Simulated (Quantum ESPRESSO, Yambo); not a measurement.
Planning a run of Yambo 5.3.0 on MoSeS (2H monolayer (Janus)). The input:

```
HF_and_locXC
gw0
dyson
ppa
em1d
rim_cut
rim_w
RandQpts= 3000000
RandGvec= 100 RL
CUTGeo= "slab z"
RandGvecW= 9 RL
EXXRLvcs= 104 Ry
VXCRLvcs= 416 Ry
Chimod= "HARTREE"
% BndsRnXp
 1 | 100 |
%
NGsBlkXp= 5 Ry
% LongDrXp
 1 | 1 | 0 |
%
% GbndRnge
 1 | 100 |
%
DysSolver= "n"
ExtendOut
PPAPntXp= 27.21138 eV
% QPkrange
 7 | 7 | 41 | 48 |
 1 | 1 | 41 | 48 |
%
```

```sh
OMP_NUM_THREADS=1 mpirun -n 4 yambo -F gw5.in -J gw5 -C gw5 > gw5.log
```

The stored states that it reads are on a 6×6×1 mesh. The cell holds 3 atoms: 1 Mo, 1 S and 1 Se. Cell: a = 3.252 Å, b = 3.252 Å, c = 16.000 Å, α = 90.0°, β = 90.0°, γ = 120.0°. Vacuum lies along c.

**Question.** Estimate wall time and host memory on 4 MPI ranks of Arm Neoverse V1, shared host.

It took 6.3 min; on shared hardware allow 3.2 min to 13 min. Peak host memory was 9.1 GiB.

The screening grows as filled bands × empty bands × pairs of k points, times the square of the screening basis for the matrix.

[Paths, hosts, dates, memory and timing lines, banners, echoed tables and standing remarks are left out of the program output.]

[Logs are printed without paths, hosts, clocks, repeated set-up lines and the standing remarks that a program may print on its own settings, such as how far it seeks lower states.]

[Runs of the session that timed out or met a known fault of the program may be left out.]

[Hosts, paths, dates, database ids (printed as entryN), source tags and the programs' standing remarks are cut or masked in the printed files.]

[This study's Quantum ESPRESSO runs used version 7.5.]
